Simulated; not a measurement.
# Simulated STM of Pt(110)-(1x3)-Br, hollow site, part 2 of 3

Aim: Tersoff-Hamann images and vacuum spectra of Pt(110)-(1x3)-Br, hollow site.

Plane-wave DFT, PBE, built-in PAW (the session's first sound run).

So far, work function, upper face (eV): step 2 (relaxing the slab) 5.51.

## (3) Band densities for the images

This step: plane-wave DFT, PBE, built-in PAW; Tersoff-Hamann images.

In the Tersoff-Hamann model the current follows the density of the states between the Fermi level and the bias, at the tip's place. That density is a faint tail, so the mesh is dense, empty bands are added and converged tightly, and narrow windows give the spectrum.

The input, input.yaml:

```yaml
crystal:
  lattice:
    - [11.76, 0.0, 0.0]
    - [0.0, 2.7718585823, 0.0]
    - [0.0, 0.0, 23.5700426489]
  atoms:
    - { symbol: Pt, position: [1.7e-09, 0.0, 0.3606272643] }
    - { symbol: Pt, position: [0.3333333317, 0.0, 0.3606272643] }
    - { symbol: Pt, position: [0.6666666667, 0.0, 0.3606272643] }
    - { symbol: Pt, position: [0.1666666667, 0.5, 0.4194277218] }
    - { symbol: Pt, position: [0.5000000017, 0.5, 0.4194277218] }
    - { symbol: Pt, position: [0.8333333317, 0.5, 0.4194277218] }
    - { symbol: Pt, position: [-0.0016718293, 0.0, 0.4801367145] }
    - { symbol: Pt, position: [0.3350051627, 0.0, 0.4801367145] }
    - { symbol: Pt, position: [0.6666666667, 0.0, 0.4803140225] }
    - { symbol: Pt, position: [0.1666666667, 0.5, 0.5405509965] }
    - { symbol: Pt, position: [0.4976384938, 0.5, 0.5463151357] }
    - { symbol: Pt, position: [0.8356948396, 0.5, 0.5463151357] }
    - { symbol: Pt, position: [0.0051125202, 0.0, 0.598458834] }
    - { symbol: Pt, position: [0.3282208132, 0.0, 0.598458834] }
    - { symbol: Pt, position: [0.6666666667, 0.0, 0.5964082405] }
    - { symbol: Br, position: [0.1666666667, 0.5, 0.693649981] }
kpoints:
  mp_grid: { grid: [6, 22, 1] }
hamiltonian:
  xc: pbe
scf:
  occupations: { method: fermi_dirac, width: 0.05 }
  convergence: { dr2_threshold: 1.0e-09 }
  n_extra_bands: 31
efield:
  axis: 3
  dipole_correction: true
  ramp_position: 0.97
  ramp_width: 0.06
output:
  band_densities:
    - { e_range: [-0.1, 0] }
    - { e_range: [-0.5, 0] }
    - { e_range: [-1.0, 0] }
    - { e_range: [0, 0.1] }
    - { e_range: [0, 0.5] }
    - { e_range: [0, 1.0] }
    - { e_range: [-2.0, -1.8] }
    - { e_range: [-1.8, -1.6] }
    - { e_range: [-1.6, -1.4] }
    - { e_range: [-1.4, -1.2] }
    - { e_range: [-1.2, -1.0] }
    - { e_range: [-1.0, -0.8] }
    - { e_range: [-0.8, -0.6] }
    - { e_range: [-0.6, -0.4] }
    - { e_range: [-0.4, -0.2] }
    - { e_range: [-0.2, 0.0] }
    - { e_range: [0.0, 0.2] }
    - { e_range: [0.2, 0.4] }
    - { e_range: [0.4, 0.6] }
    - { e_range: [0.6, 0.8] }
    - { e_range: [0.8, 1.0] }
    - { e_range: [1.0, 1.2] }
    - { e_range: [1.2, 1.4] }
    - { e_range: [1.4, 1.6] }
    - { e_range: [1.6, 1.8] }
    - { e_range: [1.8, 2.0] }
  band_residual_tolerance: 0.0001
  dos: { projected: true, e_range: [-5, 4] }
  write_potential: true
  write_density: true
  volumetric_format: npy
```

Started as:

```
$ dft run input.yaml --threads 8 --pin off --max-ram 12288MiB --backend cpu --events-out ev --progress --plain --runs-dir out
```

Numbers of over 12 decimals in the logs are rounded to 6 here.

Output:

```text
[...]
Crystal: 16 atoms, lattice volume = 768.314 Å³
Basis set: ecut = 420 eV, 15049 PW (Γ)
Bands: 170, of which v1, the nominal top of the filled ones, is band 139 counted from 1 (138 counted from 0)
Symmetry: 4 space group operations
[...]
k-points: 48 of 132
[...]
SCF iter   1: F=—  HF=-190621.162998 eV  |F-HF|=—  |Δ(HF+E_count)|=         —  Δρ=9.49e-3  dr2=5.30e0  ethr=1.77e-3  p=-0.081 e·Å  D=-1.91e-2 V/Å  ΔV_dip=0.45 eV  dr2_dipole=1.02e0  V_vac-E_F(+/−)=5.42/4.96 eV  ⟨swp⟩=7.6  Hψ=34844  notcnv=0  defer=445
[...]
SCF iter  15: F=-190621.042166 eV  HF=-190621.042166 eV  |F-HF|=3.49e-10  |Δ(HF+E_count)|=  8.44e-10  Δρ=9.98e-8  dr2=1.88e-10  ethr=1.00e-12  p=-0.060 e·Å  D=-1.41e-2 V/Å  ΔV_dip=0.33 eV  dr2_dipole=1.01e-13  V_vac-E_F(+/−)=5.59/5.26 eV  ⟨swp⟩=19.9  Hψ=31888  notcnv=0
SCF 1 converged in 15 iterations: F = -190621.042166 eV  dr2 = 1.88e-10
[...]
WARN: The output density's exchange-correlation potential varies sharply where the density is thin. Do not read a vacuum level from v_tot or v_xc, or from such a field of the output density. On a cell that repeats whose density bears no net charge and no dipole along the vacuum's axis use v_es (v_loc + v_h of the components); under efield.dipole_correction with no amplitude use v_es + v_field, which holds any externa [...]
SCF converged after 15 iterations
Free energy (F): -190621.042166 eV
[...]
Internal energy: -190620.782998 eV  (E = F + TS)
E sigma→0 (E₀):  -190620.912582 eV
Entropy (-TS):   -0.259168 eV (-16.198 meV/atom)
Fermi energy:    3.370507 eV
Dipole field:    D = -0.014117 V/Å  (p = -0.059942 e·Å, saw-weighted, corrected)
Work function:   Φ+ = 5.5948 eV   Φ− = 5.2621 eV
[...]
--- Band table (eV; the first three rows and the last of 48) ---
  k-point 0: bands = [... 135 lower, 3.2420, 3.3179, 3.3249, 3.3334, 3.3400, 3.3999, 3.4746, 3.4783, ... 27 higher]
  k-point 1: bands = [... 135 lower, 3.1327, 3.1559, 3.2166, 3.3264, 3.4174, 3.4226, 3.4830, 3.5335, ... 27 higher]
  k-point 2: bands = [... 135 lower, 3.1049, 3.1220, 3.1633, 3.2844, 3.2887, 3.3085, 3.3449, 3.4392, ... 27 higher]
  k-point 47: bands = [... 135 lower, 3.5710, 3.5961, 3.6339, 3.6703, 4.7821, 5.0209, 5.4487, 5.4866, ... 27 higher]
--- Band densities, each state counted as filled ---
  window                                       electrons  max residual (eV)  cut levels
  e_range: [-0.1, 0]                            3.621212             3.6e-6           0
  e_range: [-0.5, 0]                           15.803030             3.6e-6           0
  e_range: [-1, 0]                             29.015152             3.6e-6           0
  e_range: [0, 0.1]                             2.681818             8.6e-6           0
  e_range: [0, 0.5]                            10.318182             2.0e-5           0
  e_range: [0, 1]                              12.924242             5.0e-5           0
  e_range: [-2, -1.8]                           5.136364             2.2e-6           0
  e_range: [-1.8, -1.6]                         4.621212             2.2e-6           0
  e_range: [-1.6, -1.4]                         5.742424             2.2e-6           0
  e_range: [-1.4, -1.2]                         4.318182             2.1e-6           0
  e_range: [-1.2, -1]                           5.000000             1.9e-6           0
  e_range: [-1, -0.8]                           4.484848             1.9e-6           0
  e_range: [-0.8, -0.6]                         5.424242             1.8e-6           0
  e_range: [-0.6, -0.4]                         6.242424             1.8e-6           0
  e_range: [-0.4, -0.2]                         6.196970             1.9e-6           0
  e_range: [-0.2, 0]                            6.666667             3.6e-6           0
  e_range: [0, 0.2]                             5.909091             2.0e-5           0
  e_range: [0.2, 0.4]                           3.500000             1.6e-5           0
  e_range: [0.4, 0.6]                           1.348485             4.6e-5           0
  e_range: [0.6, 0.8]                           1.166667             5.0e-5           0
  e_range: [0.8, 1]                             1.000000             4.2e-5           0
  e_range: [1, 1.2]                             0.939394             2.8e-5           0
  e_range: [1.2, 1.4]                           0.909091             4.3e-5           0
  e_range: [1.4, 1.6]                           1.015152             2.9e-5           0
  e_range: [1.6, 1.8]                           1.015152             3.4e-5           0
  e_range: [1.8, 2]                             1.000000             4.0e-5           0
```

The job ended after 5.4 min (8 threads of Arm Neoverse N1, shared host; peak memory 8.7 GiB).

Numbers from this step:

| Property | Result |
| --- | --- |
| energy at zero smearing | -190620.9126 eV |
| work function, upper face | 5.595 eV |
| work function, lower face | 5.262 eV |
| dipole along the normal | -0.05994 e·Å |
| decay constant at -0.1 V | 1.321 Å⁻¹ |
| decay constant at -0.5 V | 1.382 Å⁻¹ |
| decay constant at -1 V | 1.426 Å⁻¹ |
| decay constant at +0.1 V | 1.305 Å⁻¹ |
| decay constant at +0.5 V | 1.249 Å⁻¹ |
| decay constant at +1 V | 1.227 Å⁻¹ |
| step between the vacuum levels | 0.3327 eV |

Tip height over the top atom over a1 and a2. Constant current at the density 1.707e-06 e/Å^3, sample bias +0.1 V.

Values in Å, 12 rows by 16 columns, each cell a mean:
```
3.03 3.33 3.47 3.46 3.29 2.96 2.39 1.94 1.90 2.02 2.10 2.08 1.98 1.87 2.05 2.58
3.04 3.33 3.47 3.46 3.30 2.97 2.39 1.93 1.89 2.02 2.10 2.08 1.98 1.87 2.05 2.59
3.05 3.34 3.48 3.47 3.30 2.98 2.40 1.93 1.88 2.01 2.09 2.07 1.97 1.86 2.04 2.59
3.05 3.35 3.49 3.48 3.31 2.98 2.40 1.92 1.87 2.00 2.07 2.06 1.96 1.85 2.04 2.60
3.06 3.35 3.49 3.48 3.32 2.99 2.40 1.91 1.87 1.99 2.07 2.05 1.95 1.84 2.03 2.60
3.06 3.35 3.49 3.48 3.32 2.99 2.40 1.90 1.86 1.98 2.06 2.04 1.95 1.84 2.03 2.60
3.06 3.35 3.49 3.48 3.32 2.99 2.40 1.91 1.87 1.99 2.06 2.05 1.95 1.84 2.03 2.60
3.06 3.35 3.49 3.48 3.31 2.99 2.40 1.91 1.87 1.99 2.07 2.05 1.95 1.85 2.03 2.60
3.05 3.34 3.48 3.47 3.31 2.98 2.40 1.92 1.88 2.00 2.08 2.06 1.96 1.86 2.04 2.59
3.04 3.34 3.48 3.47 3.30 2.97 2.39 1.93 1.89 2.01 2.09 2.08 1.97 1.87 2.05 2.59
3.03 3.33 3.47 3.46 3.29 2.96 2.39 1.94 1.90 2.02 2.10 2.08 1.98 1.87 2.05 2.58
3.03 3.33 3.47 3.46 3.29 2.96 2.39 1.94 1.90 2.02 2.10 2.09 1.98 1.88 2.05 2.58
```
Columns: a1 from 0 to 0.975; rows upwards: a2 from 0 to 0.95.

Tip height over the top atom over a1 and a2. Constant current at the density 2.074e-05 e/Å^3, sample bias +1 V.

Ten even steps from '0' (1.59 Å) to '9' (3.58 Å):
```
678999987642000001110000135
678999987642000001110000135
678999987642000001110000135
688999987642000001110000135
689999987642000001100000135
689999988642000001100000135
689999998642000000100000135
689999998642000000100000135
789999998652000000100000135
789999998652000000000000135
789999998652000000100000135
689999998642000000100000135
689999998642000000100000135
689999988642000001100000135
689999987642000001100000135
688999987642000001110000135
678999987642000001110000135
678999987642000001110000135
678999987642000001110000135
678999987642000001110000135
```
Columns: a1 from 0 to 0.975; rows upwards: a2 from 0 to 0.95.

Tip height over the top atom over a1 and a2. Constant current at the density 1.041e-08 e/Å^3, sample bias -0.1 V.

Values in Å, 12 rows by 16 columns, each cell a mean:
```
5.12 5.28 5.35 5.35 5.26 5.09 4.83 4.56 4.41 4.39 4.41 4.40 4.38 4.44 4.65 4.91
5.12 5.28 5.36 5.35 5.26 5.09 4.83 4.56 4.41 4.39 4.41 4.40 4.38 4.44 4.65 4.92
5.13 5.28 5.36 5.36 5.26 5.09 4.83 4.56 4.41 4.38 4.41 4.40 4.38 4.44 4.65 4.92
5.13 5.29 5.37 5.36 5.27 5.10 4.84 4.57 4.41 4.38 4.40 4.40 4.38 4.45 4.65 4.92
5.14 5.29 5.37 5.37 5.27 5.10 4.84 4.57 4.41 4.38 4.40 4.40 4.38 4.45 4.66 4.93
5.14 5.29 5.37 5.37 5.27 5.10 4.84 4.57 4.41 4.38 4.40 4.40 4.38 4.45 4.66 4.93
5.14 5.29 5.37 5.37 5.27 5.10 4.84 4.57 4.41 4.38 4.40 4.40 4.38 4.45 4.66 4.93
5.13 5.29 5.37 5.36 5.27 5.10 4.84 4.57 4.41 4.38 4.40 4.40 4.38 4.45 4.66 4.92
5.13 5.29 5.36 5.36 5.27 5.10 4.84 4.56 4.41 4.38 4.40 4.40 4.38 4.45 4.65 4.92
5.13 5.28 5.36 5.35 5.26 5.09 4.83 4.56 4.41 4.39 4.41 4.40 4.38 4.44 4.65 4.92
5.12 5.28 5.36 5.35 5.26 5.09 4.83 4.56 4.41 4.39 4.41 4.40 4.38 4.44 4.65 4.91
5.12 5.28 5.35 5.35 5.26 5.09 4.83 4.56 4.41 4.39 4.41 4.40 4.38 4.44 4.65 4.91
```
Columns: a1 from 0 to 0.975; rows upwards: a2 from 0 to 0.95.

Tip height over the top atom over a1 and a2. Constant current at the density 2.082e-05 e/Å^3, sample bias -1 V.

Ten even steps from '_' (1.55 Å) to '@' (3.56 Å):
```
++##%%%%@@@@%%%%##++--::________........________..::==
**##%%%%@@@@%%%%##++==::________........________..::==
**##%%@@@@@@@@%%##**==::__________......________..--++
**##%%@@@@@@@@%%##**==::__________......________..--++
**##%%@@@@@@@@%%##**==::__________......________..--++
**%%%%@@@@@@@@%%##**==::__________......________..--++
**%%@@@@@@@@@@%%%%**==::__________......________..--++
**%%@@@@@@@@@@@@%%**==::__________......________..--++
##%%@@@@@@@@@@@@%%**++::__________......________..--++
##%%@@@@@@@@@@@@%%**++::__________......________..--++
##%%@@@@@@@@@@@@%%**++::__________......________..--++
**%%@@@@@@@@@@@@%%**==::__________......________..--++
**%%@@@@@@@@@@%%%%**==::__________......________..--++
**%%%%@@@@@@@@%%##**==::__________......________..--++
**##%%@@@@@@@@%%##**==::__________......________..--++
**##%%@@@@@@@@%%##**==::__________......________..--++
**##%%@@@@@@@@%%##**==::__________......________..--++
**##%%%%@@@@%%%%##++==::________........________..::==
++##%%%%@@@@%%%%##++--::________........________..::==
++##%%%%@@@@%%%%##++--..________........________..::==
```
Columns: a1 from 0 to 0.975; rows upwards: a2 from 0 to 0.95.

Density over a1 and a2. Constant height 5 Å over the top atom, sample bias +0.5 V.

Values in units of 1e-7 e/Å³, 12 rows by 16 columns, each cell a mean:
```
1.1 1.7 2.2 2.2 1.6 1.0 0.5 0.2 0.1 0.1 0.0 0.0 0.1 0.1 0.3 0.6
1.1 1.7 2.2 2.2 1.6 1.0 0.5 0.2 0.1 0.1 0.0 0.0 0.1 0.1 0.3 0.6
1.1 1.8 2.2 2.2 1.7 1.0 0.5 0.2 0.1 0.1 0.0 0.0 0.1 0.1 0.3 0.6
1.1 1.8 2.3 2.2 1.7 1.0 0.5 0.2 0.1 0.1 0.0 0.0 0.1 0.1 0.3 0.6
1.1 1.8 2.3 2.2 1.7 1.0 0.5 0.2 0.1 0.1 0.0 0.0 0.1 0.1 0.3 0.6
1.1 1.8 2.3 2.3 1.7 1.0 0.5 0.2 0.1 0.1 0.0 0.0 0.1 0.1 0.3 0.6
1.1 1.8 2.3 2.3 1.7 1.0 0.5 0.2 0.1 0.1 0.0 0.0 0.1 0.1 0.3 0.6
1.1 1.8 2.3 2.2 1.7 1.0 0.5 0.2 0.1 0.1 0.0 0.0 0.1 0.1 0.3 0.6
1.1 1.8 2.3 2.2 1.7 1.0 0.5 0.2 0.1 0.1 0.0 0.0 0.1 0.1 0.3 0.6
1.1 1.8 2.2 2.2 1.7 1.0 0.5 0.2 0.1 0.1 0.0 0.0 0.1 0.1 0.3 0.6
1.1 1.7 2.2 2.2 1.6 1.0 0.5 0.2 0.1 0.1 0.0 0.0 0.1 0.1 0.3 0.6
1.1 1.7 2.2 2.2 1.6 1.0 0.5 0.2 0.1 0.1 0.0 0.0 0.1 0.1 0.3 0.6
```
Columns: a1 from 0 to 0.975; rows upwards: a2 from 0 to 0.95.

Local density of states 4 A over the top atom against energy, zero at the Fermi level; values in e/(Å³ eV):

| energy (eV) | mean over the cell | over Br (atom 16) | over Pt (atom 13) |
| --- | --- | --- | --- |
| -1.90 | 8.6e-7 | 3.9e-6 | 7.3e-7 |
| -1.70 | 7.3e-7 | 3.3e-6 | 6.2e-7 |
| -1.50 | 6.6e-7 | 2.9e-6 | 5.6e-7 |
| -1.30 | 7.7e-7 | 3.5e-6 | 6.4e-7 |
| -1.10 | 1.1e-6 | 4.8e-6 | 9.1e-7 |
| -0.90 | 1.7e-6 | 7.7e-6 | 1.4e-6 |
| -0.70 | 6.4e-7 | 3.2e-6 | 5.0e-7 |
| -0.50 | 1.1e-6 | 5.4e-6 | 8.3e-7 |
| -0.30 | 1.4e-6 | 6.7e-6 | 1.2e-6 |
| -0.10 | 1.1e-6 | 4.1e-6 | 1.1e-6 |
| -0.05 | 1.4e-6 | 4.9e-6 | 1.5e-6 |
| 0.05 | 1.3e-6 | 4.5e-6 | 1.4e-6 |
| 0.10 | 1.2e-6 | 4.3e-6 | 1.3e-6 |
| 0.30 | 2.4e-6 | 9.0e-6 | 2.7e-6 |
| 0.50 | 1.9e-6 | 7.2e-6 | 2.0e-6 |
| 0.70 | 1.9e-6 | 7.7e-6 | 2.0e-6 |
| 0.90 | 1.5e-6 | 5.9e-6 | 1.6e-6 |
| 1.10 | 9.9e-7 | 4.1e-6 | 9.7e-7 |
| 1.30 | 6.9e-7 | 2.9e-6 | 6.4e-7 |
| 1.50 | 9.5e-7 | 3.7e-6 | 9.7e-7 |
| 1.70 | 1.4e-6 | 4.2e-6 | 1.4e-6 |
| 1.90 | 2.4e-6 | 5.3e-6 | 2.3e-6 |

States from -0.1 to 0 eV. The planar mean of the window's density by height over the top atom:

| height over the top atom (Å) | planar mean of the window's density (e/Å³) |
| --- | --- |
| 1.50 | 1.2e-4 |
| 1.75 | 5.8e-5 |
| 2.00 | 2.9e-5 |
| 2.25 | 1.5e-5 |
| 2.50 | 7.7e-6 |
| 2.75 | 4.0e-6 |
| 3.00 | 2.0e-6 |
| 3.25 | 1.0e-6 |
| 3.50 | 5.4e-7 |
| 3.75 | 2.8e-7 |
| 4.00 | 1.4e-7 |
| 4.25 | 7.4e-8 |
| 4.50 | 3.8e-8 |
| 4.75 | 2.0e-8 |
| 5.00 | 1.0e-8 |
| 5.25 | 5.5e-9 |
| 5.50 | 2.9e-9 |
| 5.75 | 1.5e-9 |
| 6.00 | 8.5e-10 |
| 6.25 | 4.8e-10 |

Projected DOS per atom over height of the atomic layer and energy from the Fermi level. Layers: Pt3 Pt3 Pt3 Pt3 Pt3 Br from below.

Ten even steps from '0' (0.02 states/eV) to '9' (2.54 states/eV), each cell a mean:
```
000000
000000
000000
000000
100000
000002
100000
100011
111120
867682
965692
963683
754553
856572
945474
644554
866673
768677
565554
685763
465652
244531
```
Columns: height of the atomic layer (Å) from 8.5 to 16.3 (not evenly spaced); rows upwards: energy from the Fermi level (eV) from -4.97 to 3.92.

Band density in the ca plane at fractional y = 0.500, with atoms of Pt and Br within 0.2 Å of it.

Ten steps, logarithmic in the rise over the least value, from '0' (-0.08 × 1e-2 Å⁻³) to '9' (8.25 × 1e-2 Å⁻³), each cell a mean:
```
23333222222222222233332221111111111111111111
22222344432223445432222211111111111111111111
22223688874235889853222111111111111111111111
12223689974236899852221111111111111111111111
22223699974236999852222111111111111111111111
22223567763224776532222221111111111111111111
33332233322222332222333221111111111111111111
33333321122222212233333322111111111111111111
33333222222222222233333322111111111111111111
23322344432223444322333221111111111111111111
22223688874235888742222211111111111111111111
12223689974236899852222111111111111111111111
22223699974236899863222111111111111111111111
22223577653224677642222211111111111111111111
23332233322222333322332211111111111111111111
23333321122222112233332211111111111111111111
22333222222222222233322222221111111111111111
22222345442224544322221234432111111111111111
22223588874247989742112455543211111111111111
11123789985247999742123540443211111111111111
11123689985247999842113554543211111111111111
22222467763236777632212355543211111111111111
22332233322222333223221223322111111111111111
23333321122222212333322211111111111111111111
```
Columns run along c (16.0 Å, from fractional 0.31 to 0.99 of the cell), rows up along a (11.8 Å). Atoms in or near the plane, at fractional coordinates: Pt at (0.42, 0.17), Pt at (0.42, 0.50), Pt at (0.42, 0.83), Pt at (0.54, 0.17), Pt at (0.55, 0.50), Pt at (0.55, 0.84), Br at (0.69, 0.17).

Band density in the ca plane at fractional y = 0.500, with atoms of Pt and Br within 0.2 Å of it.

Values in Å⁻³, 13 rows by 16 columns, each cell a mean:
```
0.01 0.01 0.01 0.01 0.01 0.02 0.01 0.01 0.00 0.00 0.00 0.00 0.00 0.00 0.00 0.00
0.00 0.01 0.18 0.10 0.02 0.20 0.12 0.00 0.00 0.00 0.00 0.00 0.00 0.00 0.00 0.00
0.00 0.02 0.20 0.11 0.02 0.23 0.11 0.00 0.00 0.00 0.00 0.00 0.00 0.00 0.00 0.00
0.01 0.01 0.02 0.01 0.01 0.02 0.01 0.01 0.00 0.00 0.00 0.00 0.00 0.00 0.00 0.00
0.01 0.01 0.00 0.00 0.01 0.00 0.01 0.01 0.01 0.00 0.00 0.00 0.00 0.00 0.00 0.00
0.01 0.01 0.11 0.06 0.01 0.12 0.06 0.01 0.00 0.00 0.00 0.00 0.00 0.00 0.00 0.00
0.00 0.02 0.24 0.13 0.02 0.26 0.15 0.00 0.00 0.00 0.00 0.00 0.00 0.00 0.00 0.00
0.01 0.01 0.07 0.03 0.01 0.08 0.04 0.01 0.00 0.00 0.00 0.00 0.00 0.00 0.00 0.00
0.01 0.01 0.00 0.00 0.01 0.00 0.01 0.01 0.00 0.00 0.00 0.00 0.00 0.00 0.00 0.00
0.01 0.01 0.04 0.03 0.01 0.05 0.02 0.01 0.01 0.02 0.01 0.00 0.00 0.00 0.00 0.00
0.00 0.02 0.25 0.15 0.03 0.26 0.10 0.00 0.04 0.03 0.02 0.00 0.00 0.00 0.00 0.00
0.00 0.01 0.14 0.08 0.02 0.15 0.06 0.00 0.02 0.03 0.01 0.00 0.00 0.00 0.00 0.00
0.01 0.01 0.01 0.01 0.01 0.01 0.01 0.01 0.00 0.00 0.00 0.00 0.00 0.00 0.00 0.00
```
Columns run along c (16.0 Å, from fractional 0.31 to 0.99 of the cell), rows up along a (11.8 Å). Atoms in or near the plane, at fractional coordinates: Pt at (0.42, 0.17), Pt at (0.42, 0.50), Pt at (0.42, 0.83), Pt at (0.54, 0.17), Pt at (0.55, 0.50), Pt at (0.55, 0.84), Br at (0.69, 0.17).

[end of part 2 of 3]

[Logs are printed without paths, hosts, clocks, repeated set-up lines and the standing remarks that a program may print on its own settings, such as how far it seeks lower states.]

[Hosts, paths, dates, database ids (printed as entryN), source tags and the programs' standing remarks are cut or masked in the printed files.]
